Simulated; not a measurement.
Entries from a set of simulations; values are calculated unless marked as measured.

```
Ca3GeS (model cell, started as antiperovskite): phonons and vibrational spectra
1.0
     5.18596    0.00000    0.00000
     0.00000    5.18596    0.00000
     0.00000    0.00000    5.18596
Ge S Ca
1 1 3
Direct
  0.00000 0.00000 0.00000
  0.50000 0.50000 0.50000
  0.50000 0.50000 0.00000
  0.50000 0.00000 0.50000
  0.00000 0.50000 0.50000
# method: DFT PBEsol, scalar-relativistic, plane waves, PAW; PAW set soft_1
# program: unnamed code
# settings of one run: cutoff 420 eV, 8×8×8 k-mesh, 2×2×2 q-mesh, Methfessel-Paxton occupations, smearing width 0.2 eV, PAW set soft 1
# cost: 5 runs, 7.7 min in all on 4 threads of Arm Neoverse V1, shared host (the runs of this entry)
# notes: The structure was built from a prototype and need not be the compound’s stable phase. The program’s warnings: phonon interpolation lacks dipole term and vibrations at or below zero. With no gap, or one that is small against the smearing, the frequencies hang on the k mesh and the smearing, most of all near Kohn anomalies. The PAW files were made for PBE and serve the other functionals too. The starting cell was built on a prototype and not taken from a measurement, so the phase need not exist. These are harmonic frequencies at zero temperature: anharmonic shifts, linewidths and thermal expansion are left out.
# space group after relaxation (within 0.01 Å): Pm-3m
# volume per atom: 27.9 Å³
# gap on the k-mesh: 0.00721 eV
# highest optical mode at the zone centre (no LO-TO term): 394 cm⁻¹
# lowest optical zone-centre mode: -51.4 cm⁻¹
# lowest mode on the q mesh (acoustic modes at Γ apart): -103 cm⁻¹
# highest frequency on the path or at a solved wavevector: 395 cm⁻¹
# imaginary modes on the 2×2×2 q mesh: yes
```

[Logs are printed without paths, hosts, clocks, repeated set-up lines and the standing remarks that a program may print on its own settings, such as how far it seeks lower states.]

[Hosts, paths, dates, database ids (printed as entryN), source tags and the programs' standing remarks are cut or masked in the printed files.]
